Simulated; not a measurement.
# Scatterers in a linear Hf chain, part 5 of 6

Which defect blocks the current most, and in which spin?

DFT PBE, plane waves, PAW; relaxation of a chain's period (the session's first sound run).

So far, conductance of the junction (G₀): step 5 (transmission, 12 atoms, defect one Hf replaced by Sb) 1.63; step 8 (transmission, 14 atoms, defect HH set into the chain) 0.494.

**10. Relaxing the junction, 16 atoms, defect CCCC set into the chain**

This step: DFT PBE, plane waves, PAW; relaxation of a junction in a chain, ends held.

System of this step: linear Hf chain, CCCC set into the chain. The cell holds 16 atoms: 12 Hf and 4 C. Its edges and angles: a = 7.500 Å, b = 7.500 Å, c = 36.527 Å, α = 90.0°, β = 90.0°, γ = 90.0°. Regions: held atoms, 7 atoms (7 Hf); free atoms, 9 atoms (5 Hf and 4 C). Vacuum lies along a and b. The structure's axis is c.

9 atoms at the defect are free to relax, while 7 stay where the perfect chain has them, so that the ends still repeat as a lead.

File input.yaml:

```yaml
crystal:
  lattice:
    - [7.5, 0.0, 0.0]
    - [0.0, 7.5, 0.0]
    - [0.0, 0.0, 36.5269100335]
  atoms:
    - { symbol: Hf, position: [0.5, 0.5, 0.0], spin: 0.06 }
    - { symbol: Hf, position: [0.5, 0.5, 0.071187037], spin: 0.06 }
    - { symbol: Hf, position: [0.5, 0.5, 0.142374074], spin: 0.06 }
    - { symbol: Hf, position: [0.5, 0.5, 0.213561112], spin: 0.06 }
    - { symbol: Hf, position: [0.5, 0.5, 0.284748149], spin: 0.06 }
    - { symbol: Hf, position: [0.5, 0.5, 0.355935186], spin: 0.06 }
    - { symbol: Hf, position: [0.5, 0.5, 0.427122223], spin: 0.06 }
    - { symbol: Hf, position: [0.5, 0.5, 0.644064814], spin: 0.06 }
    - { symbol: Hf, position: [0.5, 0.5, 0.715251851], spin: 0.06 }
    - { symbol: Hf, position: [0.5, 0.5, 0.786438888], spin: 0.06 }
    - { symbol: Hf, position: [0.5, 0.5, 0.857625926], spin: 0.06 }
    - { symbol: Hf, position: [0.5, 0.5, 0.928812963], spin: 0.06 }
    - { symbol: C, position: [0.5, 0.5, 0.492402861] }
    - { symbol: C, position: [0.5, 0.5, 0.527171748] }
    - { symbol: C, position: [0.5, 0.5, 0.561940635] }
    - { symbol: C, position: [0.5, 0.5, 0.596709522] }
magnetization:
  spin_polarized: true
kpoints:
  mp_grid: { grid: [1, 1, 2] }
scf:
  occupations: { method: fermi_dirac, width: 0.05 }
hamiltonian:
  xc: pbe
relax:
  constraints: [{ sites: [0, 1, 2, 3, 9, 10, 11] }]
  f_tol: 0.03
  max_steps: 40
```

On the command line:

```bash
> dft run input.yaml --threads 4 --pin off --max-ram 8192MiB --backend cpu --events-out ev --progress --plain --runs-dir out
```

Numbers of over 12 decimals in the logs are rounded to 6 here.

Log:

```text
[...]
Crystal: 16 atoms, lattice volume = 2054.639 Å³
Basis set: ecut = 420 eV, 40147 PW (Γ), exchange–correlation on 108×108×500 points (8 copies of the dense FFT grid, shifted against one another)
Bands: 198, of which v1, the nominal top of the filled ones, is band 164 counted from 1 (163 counted from 0)
Symmetry: 8 space group operations
[...]
k-points: 2
[...]
Starting moments: Σ|m| = 0.72 μB on 12 of 16 sites
[...]
SCF iter   1: F=—  HF=-189618.101350 eV  |F-HF|=—  |Δ(HF+E_count)|=         —  Δρ=2.23e-2 (↑2.23e-2 ↓2.23e-2)  dr2=1.40e2  dr2_m=2.75e-3  M=0.203 μB ∫|m|=0.212 μB  β_m=0.30  ethr=3.10e-3  ⟨swp⟩=6.0  Hψ=3296  notcnv=0
[...]
SCF iter  26: F=-189604.228227 eV  HF=-189604.228226 eV  |F-HF|=2.21e-8  |Δ(HF+E_count)|=   2.57e-7  Δρ=1.90e-6 (↑1.72e-6 ↓1.90e-6)  dr2=1.22e-7  dr2_m=5.52e-8  M=2.844 μB ∫|m|=3.275 μB  ethr=1.75e-10  ⟨swp⟩=3.0  Hψ=1858  notcnv=0
SCF 1 converged in 26 iterations: F = -189604.228227 eV  dr2 = 1.22e-7
[...]
relax step   1: F+E_penalty+E_count = -189604.22822652 eV  Δ(F+E_penalty+E_count) = +0.000e0 eV  max|allowed force component| = 1.026e1 eV/Å  Δτ_max = 0.0000 Å  (26 SCF iters, dr2 threshold 2.25e-5 eV, accepted)
[...]
SCF iter  15: F=-189605.858921 eV  HF=-189605.858921 eV  |F-HF|=6.04e-7  |Δ(HF+E_count)|=   1.07e-5  Δρ=4.58e-6 (↑4.08e-6 ↓4.58e-6)  dr2=1.47e-6  dr2_m=2.52e-7  M=2.185 μB ∫|m|=2.477 μB  ethr=1.29e-9  ⟨swp⟩=2.0  Hψ=2529  notcnv=0
SCF 2 converged in 15 iterations: F = -189605.858921 eV  dr2 = 1.47e-6
[...]
relax step   2: F+E_penalty+E_count = -189605.85892079 eV  Δ(F+E_penalty+E_count) = -1.631e0 eV  max|allowed force component| = 3.667e0 eV/Å  Δτ_max = 0.1944 Å  (15 SCF iters, dr2 threshold 1.00e-4 eV, accepted)
[...]
SCF iter  13: F=-189606.238917 eV  HF=-189606.238935 eV  |F-HF|=1.85e-5  |Δ(HF+E_count)|=   8.78e-6  Δρ=7.94e-6 (↑7.94e-6 ↓5.24e-6)  dr2=1.96e-5  dr2_m=4.04e-7  M=3.307 μB ∫|m|=4.216 μB  ethr=1.11e-8  ⟨swp⟩=2.5  Hψ=2517  notcnv=0
SCF 3 converged in 13 iterations: F = -189606.238917 eV  dr2 = 1.96e-5
relax step   3: F+E_penalty+E_count = -189606.23891689 eV  Δ(F+E_penalty+E_count) = -3.800e-1 eV  max|allowed force component| = 1.690e0 eV/Å  Δτ_max = 0.1943 Å  (13 SCF iters, dr2 threshold 1.00e-4 eV, accepted)
[...]
relax step   4: F+E_penalty+E_count = -189606.30309848 eV  Δ(F+E_penalty+E_count) = -6.418e-2 eV  max|allowed force component| = 1.566e0 eV/Å  Δτ_max = 0.0444 Å  (10 SCF iters, dr2 threshold 1.00e-4 eV, accepted)
[...]
relax step   5: F+E_penalty+E_count = -189606.04256161 eV  Δ(F+E_penalty+E_count) = +2.605e-1 eV  max|allowed force component| = 2.747e0 eV/Å  Δτ_max = 0.1950 Å  (11 SCF iters, dr2 threshold 1.00e-4 eV, rejected (line search))
[...]
relax step   6: F+E_penalty+E_count = -189606.37083989 eV  Δ(F+E_penalty+E_count) = -6.774e-2 eV  max|allowed force component| = 3.145e-1 eV/Å  Δτ_max = 0.0969 Å  (33 SCF iters, accepted)
[...]
relax step   7: F+E_penalty+E_count = -189606.37776385 eV  Δ(F+E_penalty+E_count) = -6.924e-3 eV  max|allowed force component| = 5.199e-2 eV/Å  Δτ_max = 0.0246 Å  (17 SCF iters, dr2 threshold 6.18e-6 eV, accepted)
SCF iter   1: F=—  HF=-189606.379339 eV  |F-HF|=—  |Δ(HF+E_count)|=         —  Δρ=9.43e-5 (↑9.43e-5 ↓8.30e-5)  dr2=6.72e-4  dr2_m=5.70e-6  M=3.601 μB ∫|m|=4.616 μB  β_m=0.65  ethr=1.97e-6  ⟨swp⟩=2.0  Hψ=1404  notcnv=0
[...]
SCF iter  18: F=-189606.377949 eV  HF=-189606.377949 eV  |F-HF|=4.42e-9  |Δ(HF+E_count)|=   3.14e-9  Δρ=1.59e-7 (↑1.59e-7 ↓1.20e-7)  dr2=5.52e-9  dr2_m=2.09e-10  M=3.598 μB ∫|m|=4.617 μB  ethr=4.44e-12  ⟨swp⟩=2.0  Hψ=1948  notcnv=0
SCF 8 converged in 18 iterations: F = -189606.377949 eV  dr2 = 5.52e-9
relax step   8: F+E_penalty+E_count = -189606.37794880 eV  Δ(F+E_penalty+E_count) = -1.849e-4 eV  max|allowed force component| = 1.013e-2 eV/Å  Δτ_max = 0.0055 Å  (18 SCF iters, accepted)
[...]
SCF converged after 18 iterations
Magnetization: 3.5984 μB (165.7992 up, 162.2008 down)
Absolute magnetization: 4.6486 μB (∫|ρ↑−ρ↓|, with the PAW one-centre terms)
[...]
Per-site moments (μB) at R_I (Å): [(0.096914, 1.072600), (0.064894, 1.072600), (0.232290, 1.072600), (0.063968, 1.009191), (0.199415, 1.009191), (0.029331, 0.990368), (0.024379, 0.862790), (0.046480, 0.863323), (0.036864, 1.000334), (0.299293, 1.072600), (0.064546, 1.072600), (0.137707, 1.072600), (0.00200412, 0.516930), (0.00103158, 0.516930), (0.00432991, 0.517078), (-0.00123043, 0.517078)]
Free energy (F): -189606.377949 eV
[...]
Internal energy: -189606.229451 eV  (E = F + TS)
E sigma→0 (E₀):  -189606.303700 eV
Entropy (-TS):   -0.148498 eV (-9.281 meV/atom)
Fermi energy:    -0.158279 eV
[...]
--- Forces (eV/Å), atoms counted from 1 ---
  atom   1  Hf     0.00000000     0.00000000    -0.80184106
  atom   2  Hf    -0.00000000     0.00000000     0.89263801
  atom   3  Hf     0.00000000     0.00000000    -1.27699343
  atom   4  Hf     0.00000000     0.00000000     0.71564611
  atom   5  Hf     0.00000000     0.00000000    -0.01013051
  atom   6  Hf     0.00000000     0.00000000    -0.00386185
  atom   7  Hf    -0.00000000     0.00000000     0.00152117
  atom   8  Hf    -0.00000000     0.00000000    -0.00452867
  atom   9  Hf     0.00000000     0.00000000     0.00011951
  atom  10  Hf    -0.00000000     0.00000000     0.86643172
  atom  11  Hf    -0.00000000     0.00000000    -1.27259885
  atom  12  Hf    -0.00000000     0.00000000     0.89096405
  atom  13  C     -0.00000000     0.00000000     0.00958790
  atom  14  C     -0.00000000     0.00000000    -0.00485905
  atom  15  C     -0.00000000     0.00000000     0.00520275
  atom  16  C     -0.00000000     0.00000000    -0.00725344
  max |Σ_I F_I| component: 4.44e-5 eV/Å
--- Relaxed structure (8 steps of the walk, 7 accepted, 0 SCFs on fresh bases) ---
  F+E_penalty+E_count = -189606.37794880 eV   max|allowed force component| = 1.013e-2 eV/Å
  atoms:
    - { symbol: Hf, position: [0.5, 0.5, 0.0] }
    - { symbol: Hf, position: [0.5, 0.5, 0.071187037] }
    - { symbol: Hf, position: [0.5, 0.5, 0.142374074] }
    - { symbol: Hf, position: [0.5, 0.5, 0.213561112] }
    - { symbol: Hf, position: [0.5, 0.5, 0.280540] }
    - { symbol: Hf, position: [0.5, 0.5, 0.358331] }
    - { symbol: Hf, position: [0.5, 0.5, 0.424060] }
    - { symbol: Hf, position: [0.5, 0.5, 0.643851] }
    - { symbol: Hf, position: [0.5, 0.5, 0.710241] }
    - { symbol: Hf, position: [0.5, 0.5, 0.786438888] }
    - { symbol: Hf, position: [0.5, 0.5, 0.857625926] }
    - { symbol: Hf, position: [0.5, 0.5, 0.928812963] }
    - { symbol: C, position: [0.5, 0.5, 0.481322] }
    - { symbol: C, position: [0.5, 0.5, 0.515630] }
    - { symbol: C, position: [0.5, 0.5, 0.552235] }
    - { symbol: C, position: [0.5, 0.5, 0.586553] }
```

It took 18 min on 4 threads of Arm Neoverse N1, shared host; peak memory 5.7 GiB.

Step by step:

| step | energy less that of the first step (eV) | largest force component (eV/Å) |
| --- | --- | --- |
| 1 | 0.0000 | 10.2565 |
| 2 | -1.6307 | 3.6669 |
| 3 | -2.0107 | 1.6896 |
| 4 | -2.0749 | 1.5662 |
| 5 | -1.8143 | 2.7473 |
| 6 | -2.1426 | 0.3145 |
| 7 | -2.1495 | 0.0520 |
| 8 | -2.1497 | 0.0101 |

Relaxation step 5 was tried and not accepted.

Forces are held to the 8 operations that the run works with; a distortion that breaks them can't arise in this run.

The atoms that moved most (Å):

| atom | dx | dy | dz | length |
| --- | --- | --- | --- | --- |
| C14 | 0.000 | 0.000 | -0.422 | 0.422 |
| C13 | 0.000 | 0.000 | -0.405 | 0.405 |
| C16 | 0.000 | 0.000 | -0.371 | 0.371 |
| C15 | 0.000 | 0.000 | -0.355 | 0.355 |
| Hf9 | 0.000 | 0.000 | -0.183 | 0.183 |
| Hf5 | 0.000 | 0.000 | -0.154 | 0.154 |
| Hf7 | 0.000 | 0.000 | -0.112 | 0.112 |
| Hf6 | 0.000 | 0.000 | 0.087 | 0.087 |

This step gave:

- energy at zero smearing: -189606.3037 eV
- total moment: 3.598 μB
- absolute moment: 4.649 μB

Site moment by atom:

| atom | site moment (μB) |
| --- | --- |
| Hf1 | 0.097 |
| Hf2 | 0.065 |
| Hf3 | 0.232 |
| Hf4 | 0.064 |
| Hf5 | 0.199 |
| Hf6 | 0.029 |
| Hf7 | 0.024 |
| Hf8 | 0.046 |
| Hf9 | 0.037 |
| Hf10 | 0.299 |
| Hf11 | 0.065 |
| Hf12 | 0.138 |
| C13 | 0.002 |
| C14 | 0.001 |
| C15 | 0.004 |
| C16 | -0.001 |

The largest force component on a free atom ends at 0.010 eV/Å, under the limit of 0.03. The first C ends nearest to C at 1.25 Å and Hf at 2.09 Å.

**11. Transmission between the leads, 16 atoms, defect CCCC set into the chain**

This step: DFT PBE, plane waves, PAW; transmission of a junction in a chain.

The transmission is computed for this geometry in the same way.

File input.yaml:

```yaml
crystal:
  lattice:
    - [7.5, 0.0, 0.0]
    - [0.0, 7.5, 0.0]
    - [0.0, 0.0, 36.5269100335]
  atoms:
    - { symbol: Hf, position: [0.5, 0.5, 0.0], spin: 0.06 }
    - { symbol: Hf, position: [0.5, 0.5, 0.071187037], spin: 0.06 }
    - { symbol: Hf, position: [0.5, 0.5, 0.142374074], spin: 0.06 }
    - { symbol: Hf, position: [0.5, 0.5, 0.213561112], spin: 0.06 }
    - { symbol: Hf, position: [0.5, 0.5, 0.2805397671], spin: 0.2 }
    - { symbol: Hf, position: [0.5, 0.5, 0.3583306099] }
    - { symbol: Hf, position: [0.5, 0.5, 0.4240599905] }
    - { symbol: Hf, position: [0.5, 0.5, 0.6438506236] }
    - { symbol: Hf, position: [0.5, 0.5, 0.7102414828] }
    - { symbol: Hf, position: [0.5, 0.5, 0.786438888], spin: 0.06 }
    - { symbol: Hf, position: [0.5, 0.5, 0.857625926], spin: 0.06 }
    - { symbol: Hf, position: [0.5, 0.5, 0.928812963], spin: 0.06 }
    - { symbol: C, position: [0.5, 0.5, 0.4813222338] }
    - { symbol: C, position: [0.5, 0.5, 0.5156301975] }
    - { symbol: C, position: [0.5, 0.5, 0.5522352856] }
    - { symbol: C, position: [0.5, 0.5, 0.5865530549] }
magnetization:
  spin_polarized: true
kpoints:
  mp_grid: { grid: [1, 1, 4] }
scf:
  occupations: { method: fermi_dirac, width: 0.05 }
hamiltonian:
  xc: pbe
output:
  transmission:
    e_range: [-2, 2]
    de: 0.035
    kmesh: [1, 1]
    reduced_basis: true
    leads: [[11, 0]]
  dos: { projected: true, e_range: [-4, 3] }
  write_potential: true
  write_density: true
  volumetric_format: npy
```

Log:

```text
[...]
Crystal: 16 atoms, lattice volume = 2054.639 Å³
Basis set: ecut = 420 eV, 40147 PW (Γ)
Bands: 198, of which v1, the nominal top of the filled ones, is band 164 counted from 1 (163 counted from 0)
Symmetry: 8 space group operations
[...]
k-points: 3 of 4 (time reversal used)
[...]
Starting moments: Σ|m| = 0.62 μB on 8 of 16 sites
[...]
SCF iter   1: F=—  HF=-189622.126668 eV  |F-HF|=—  |Δ(HF+E_count)|=         —  Δρ=2.23e-2 (↑2.23e-2 ↓2.22e-2)  dr2=2.13e2  dr2_m=5.57e-3  M=0.056 μB ∫|m|=0.117 μB  β_m=0.30  ethr=3.10e-3  ⟨swp⟩=6.7  Hψ=4702  notcnv=0  defer=1
[...]
SCF iter  32: F=-189606.379198 eV  HF=-189606.379198 eV  |F-HF|=1.69e-9  |Δ(HF+E_count)|=   3.26e-9  Δρ=1.57e-7 (↑1.57e-7 ↓1.26e-7)  dr2=2.28e-9  dr2_m=2.62e-10  M=3.637 μB ∫|m|=4.649 μB  ethr=1.99e-12  ⟨swp⟩=3.8  Hψ=3478  notcnv=0
SCF 1 converged in 32 iterations: F = -189606.379198 eV  dr2 = 2.28e-9
[...]
transmission: 92 of 552 steps passed
transmission: 138 of 552 steps passed
[...]
transmission: 552 of 552 steps passed
[...]
SCF converged after 32 iterations
Magnetization: 3.6370 μB (165.8185 up, 162.1815 down)
Absolute magnetization: 4.6811 μB (∫|ρ↑−ρ↓|, with the PAW one-centre terms)
[...]
Per-site moments (μB) at R_I (Å): [(0.098213, 1.072600), (0.065793, 1.072600), (0.234101, 1.072600), (0.064645, 1.009191), (0.201193, 1.009191), (0.029914, 0.990368), (0.024690, 0.862790), (0.046904, 0.863323), (0.037637, 1.000334), (0.302367, 1.072600), (0.065570, 1.072600), (0.138923, 1.072600), (0.00205058, 0.516930), (0.00107654, 0.516930), (0.00439032, 0.517078), (-0.00119545, 0.517078)]
Free energy (F): -189606.379198 eV
[...]
Internal energy: -189606.232658 eV  (E = F + TS)
E sigma→0 (E₀):  -189606.305928 eV
Entropy (-TS):   -0.146540 eV (-9.159 meV/atom)
Fermi energy:    -0.158099 eV
[...]
--- Band table (eV; the first three rows and the last of 6) ---
  k-point 0 ↑: bands = [... 160 lower, -0.6740, -0.6049, -0.3503, -0.3503, -0.2607, -0.1937, -0.0660, -0.0139, ... 30 higher]
  k-point 1 ↑: bands = [... 160 lower, -0.6744, -0.6068, -0.3899, -0.3899, -0.2606, -0.1937, -0.0659, -0.0130, ... 30 higher]
  k-point 2 ↑: bands = [... 160 lower, -0.6442, -0.6086, -0.4410, -0.4410, -0.2606, -0.1937, -0.0659, -0.0120, ... 30 higher]
  k-point 2 ↓: bands = [... 160 lower, -0.5350, -0.4732, -0.0614, -0.0614, 0.0264, 0.0801, 0.0803, 0.1374, ... 30 higher]
--- Transmission ---
  basis      : 497 plane waves across, 46 finite elements along
  points     : 1, standing for a mesh of 1 x 1
[...]
filled         : 56.0 meV over the level at which it is neutral
    channels       : 5.000000e0 up, 4.000000e0 down
[...]
junction   : crystal 0 to crystal 0, 0.60 to 34.53 Å
    transmission   : 4.605317e-2 up, 1.148965e-1 down
[...]
conductance    : 1.1562e13 S/m² at 300 K (1.1619e13 on every other energy)
[...]
resistance     : 8.4380e-2 Ω µm² beyond half of each lead's own
```

It took 13 min on 4 threads; peak memory 6 GiB; 50 min of CPU time.

Numbers from this step:

```yaml
energy_at_zero_smearing: -189606.3059 eV
total_moment: 3.637 μB
absolute_moment: 4.681 μB
transmission_at_the_energy_nearest_the_fermi_level_spin_up: 0.04605
transmission_at_the_energy_nearest_the_fermi_level_spin_down: 0.1149
step_of_the_lead_s_hamiltonian: 167 meV
conductance_of_the_junction: 0.08394 G₀
```

The transmission by energy, zero at the Fermi level:

| energy (eV) | spin up | spin down |
| --- | --- | --- |
| -2.00 | 1.0e-3 | 6.0e-4 |
| -1.90 | 0.00118 | 3.9e-4 |
| -1.79 | 0.00111 | 2.7e-4 |
| -1.69 | 6.8e-4 | 2.0e-4 |
| -1.58 | 0.00115 | 1.7e-4 |
| -1.48 | 0.0634 | 1.5e-4 |
| -1.37 | 0.249 | 1.2e-4 |
| -1.23 | 0.700 | 4.6e-5 |
| -1.12 | 0.957 | 0.855 |
| -1.02 | 1.43 | 1.46 |
| -0.95 | 1.58 | 1.68 |
| -0.92 | 1.51 | 1.81 |
| -0.81 | 1.23 | 1.59 |
| -0.70 | 1.16 | 1.45 |
| -0.60 | 1.19 | 0.941 |
| -0.49 | 1.05 | 0.326 |
| -0.39 | 0.609 | 0.145 |
| -0.28 | 0.256 | 0.0939 |
| -0.18 | 0.113 | 0.0824 |
| -0.07 | 0.0612 | 0.0935 |
| -0.01 | 0.0461 | 0.115 |
| 0.07 | 0.0383 | 0.153 |
| 0.17 | 0.0348 | 0.258 |
| 0.28 | 0.0397 | 0.407 |
| 0.38 | 0.0586 | 0.470 |
| 0.48 | 0.117 | 0.385 |
| 0.59 | 0.325 | 0.275 |
| 0.69 | 0.849 | 0.216 |
| 0.77 | 1.03 | 0.214 |
| 0.80 | 0.971 | 0.227 |
| 0.91 | 0.477 | 0.394 |
| 1.01 | 0.00193 | 1.21 |
| 1.11 | 0.00240 | 1.01 |
| 1.22 | 0.00270 | 0.791 |
| 1.36 | 0.00273 | 0.00179 |
| 1.47 | 0.00192 | 0.00170 |
| 1.57 | 0.00155 | 0.00157 |
| 1.68 | 0.00136 | 0.00107 |
| 1.78 | 0.00112 | 9.7e-4 |
| 1.89 | 8.4e-4 | 9.0e-4 |
| 1.99 | 6.3e-4 | 7.4e-4 |

The open channels of the lead by energy, zero at the Fermi level:

| energy (eV) | spin up | spin down |
| --- | --- | --- |
| -2.000 | 1 | 1 |
| -1.895 | 1 | 1 |
| -1.790 | 1 | 1 |
| -1.685 | 1 | 1 |
| -1.615 | 3 | 1 |
| -1.510 | 3 | 1 |
| -1.405 | 3 | 1 |
| -1.300 | 3 | 1 |
| -1.195 | 3 | 1 |
| -1.090 | 4 | 3 |
| -0.985 | 4 | 3 |
| -0.915 | 4 | 4 |
| -0.810 | 4 | 4 |
| -0.705 | 4 | 4 |
| -0.600 | 4 | 4 |
| -0.495 | 4 | 4 |
| -0.390 | 4 | 4 |
| -0.285 | 4 | 4 |
| -0.215 | 4 | 4 |
| -0.110 | 5 | 4 |
| -0.005 | 5 | 4 |
| 0.100 | 6 | 4 |
| 0.205 | 6 | 5 |
| 0.310 | 6 | 6 |
| 0.415 | 6 | 6 |
| 0.485 | 6 | 6 |
| 0.590 | 6 | 6 |
| 0.695 | 6 | 6 |
| 0.800 | 6 | 6 |
| 0.905 | 6 | 6 |
| 1.010 | 4 | 6 |
| 1.115 | 4 | 6 |
| 1.185 | 4 | 6 |
| 1.290 | 4 | 6 |
| 1.395 | 4 | 4 |
| 1.500 | 3 | 4 |
| 1.605 | 3 | 4 |
| 1.710 | 3 | 3 |
| 1.815 | 3 | 3 |
| 1.885 | 3 | 3 |

Projected DOS an atom over height of the atomic layer and energy from the Fermi level. Layers: Hf Hf Hf Hf Hf Hf Hf C C C C Hf Hf Hf Hf Hf (hydrogen named only where alone); broadened by a Gaussian of 0.15 eV, since few k-points sample the long cell.

Values in states/eV, 22 rows by 16 columns, each cell a mean:
```
1.76 2.02 1.72 1.61 1.63 1.65 1.26 1.36 0.54 0.54 1.35 1.41 1.75 1.68 1.98 1.54
2.64 2.29 3.00 2.21 2.46 2.47 1.90 0.76 0.33 0.32 0.77 2.11 2.36 2.95 2.73 2.78
2.87 3.19 2.51 2.70 3.00 2.26 2.50 0.30 0.19 0.17 0.32 2.61 2.04 3.07 3.14 2.50
2.72 2.98 2.61 2.58 3.22 2.19 2.78 0.16 0.10 0.12 0.13 3.10 2.15 3.18 2.90 2.46
3.88 3.25 4.69 2.61 4.06 4.01 3.73 0.14 0.07 0.11 0.12 4.21 3.98 4.48 2.99 4.53
3.39 2.71 3.95 2.07 3.48 3.12 2.49 0.09 0.04 0.07 0.09 2.59 2.97 3.84 2.36 3.66
1.62 1.55 1.95 1.21 1.84 0.96 0.89 0.07 0.05 0.06 0.07 0.98 1.05 2.20 1.33 1.66
1.91 2.28 1.50 1.65 1.94 1.06 1.38 0.14 0.11 0.11 0.16 1.45 1.14 2.23 2.02 1.56
1.57 1.88 1.25 2.07 1.55 1.91 1.73 0.19 0.19 0.15 0.22 1.51 1.67 1.64 2.42 1.50
2.09 2.06 2.03 2.31 1.87 2.70 2.15 0.21 0.22 0.20 0.22 1.98 2.68 1.91 2.31 2.17
2.55 2.21 2.35 2.33 2.43 2.55 2.07 0.15 0.16 0.18 0.14 2.18 2.84 2.20 2.10 2.66
1.83 1.72 2.04 2.16 1.91 1.51 1.05 0.07 0.07 0.07 0.07 1.06 1.52 1.55 1.68 2.01
0.75 0.84 0.90 1.04 0.71 0.77 0.48 0.04 0.02 0.01 0.04 0.44 0.67 0.44 0.62 0.70
0.50 0.45 0.25 0.67 0.09 0.85 0.35 0.09 0.01 0.01 0.09 0.35 0.86 0.06 0.65 0.19
0.29 0.25 0.22 0.36 0.07 0.64 0.45 0.95 0.33 0.33 0.95 0.47 0.68 0.07 0.41 0.19
0.15 0.21 0.56 0.10 0.29 0.79 0.95 2.82 0.99 1.01 2.82 0.94 0.77 0.28 0.15 0.57
0.25 0.28 0.48 0.09 0.40 0.65 0.34 0.97 0.33 0.33 0.96 0.34 0.58 0.35 0.11 0.49
0.54 0.47 0.11 0.21 0.69 0.53 0.04 0.10 0.01 0.01 0.10 0.04 0.49 0.65 0.15 0.16
0.43 0.37 0.19 0.38 0.72 0.42 0.02 0.07 0.00 0.00 0.06 0.02 0.39 0.68 0.31 0.21
0.19 0.25 0.56 0.69 0.64 0.25 0.01 0.05 0.00 0.00 0.06 0.01 0.26 0.70 0.71 0.45
0.70 0.72 0.80 0.67 0.48 0.15 0.01 0.04 0.00 0.00 0.05 0.01 0.18 0.62 0.80 0.78
0.82 0.79 0.68 0.40 0.23 0.06 0.00 0.02 0.00 0.00 0.03 0.00 0.08 0.32 0.53 0.73
```
Columns: height of the atomic layer (Å) from 0 to 33.9 (not evenly spaced); rows upwards: energy from the Fermi level (eV) from -3.98 to 1.47.

The conductance is 0.0839 G₀, with 5 spin-up and 4 spin-down channels open in the lead. The lead's Hamiltonian steps by 167.0 meV, which the program calls too much for a lead. The largest term of the program's error estimate is 88 %.

[end of part 5 of 6]

[Logs are printed without paths, hosts, clocks, repeated set-up lines and the standing remarks that a program may print on its own settings, such as how far it seeks lower states.]

[Hosts, paths, dates, database ids (printed as entryN), source tags and the programs' standing remarks are cut or masked in the printed files.]
